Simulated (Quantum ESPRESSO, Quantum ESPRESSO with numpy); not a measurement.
**Carriers in GeCl2 (invented, fluorite type)**

It takes space group Fm-3m (No. 225, cubic). The conventional cell has a = 6.395 Å, b = 6.395 Å, c = 6.395 Å, α = 90.00°, β = 90.00°, γ = 90.00°. Nearest to Ge lie 8 Cl at 2.77 Å. Nearest to Cl lie 4 Ge at 2.77 Å. Farther neighbours and most contacts between anions are not listed.

```yaml
method: DFT LDA, scalar-relativistic, plane waves, PseudoDojo norm-conserving pseudopotentials
program: Quantum ESPRESSO 7.5 and Quantum ESPRESSO with numpy post-processing
settings_of_one_run: cutoff 78 Ry, 8×8×8 k-mesh, fixed occupations, SCF threshold 1.00e-11 Ry
cost: 8 runs, 4.7 min in all on 4 MPI ranks of Arm Neoverse V1, shared host (the runs of this entry)
notes: The structure was built from a prototype and need not be the compound’s stable phase. Semilocal functionals usually give gaps that are too small, and light masses that are too light along with them. Spin–orbit coupling is left out, which can shift and split bands of the heavier elements. The structure was built on a prototype and is not known to exist; its stability against other structures was not tested. A zone-centre mode is imaginary: this structure is unstable and would distort.
gap: 2.234 eV, indirect
valence_band_maximum: L
conduction_band_minimum: Γ–X at 0.42
electron_masses_m: 0.335, 0.335, 0.926
electron_valleys: 6
hole_masses_m: 0.888, 0.888, 1.43
hole_valleys: 4
seebeck_coefficient_at_300_k_n_type_1e19_cm_minus3_x_y_z: -342, -342, -342 µV/K
seebeck_coefficient_at_300_k_p_type_1e19_cm_minus3_x_y_z: 421, 421, 421 µV/K
```

GeCl2 (invented, fluorite type) has an indirect gap of 2.23 eV at this level, from L to Γ–X at 0.42, with conductivity masses of 0.43 mₑ (from the curvature) for electrons and 1.0 mₑ for holes. The conduction valley is anisotropic: its heaviest mass is 2.8 times its lightest.

[Launcher and loader lines and one remark on files are left out of these logs.]

[Logs are printed without paths, hosts, clocks, repeated set-up lines and the standing remarks that a program may print on its own settings, such as how far it seeks lower states.]

[Hosts, paths, dates, database ids (printed as entryN), source tags and the programs' standing remarks are cut or masked in the printed files.]
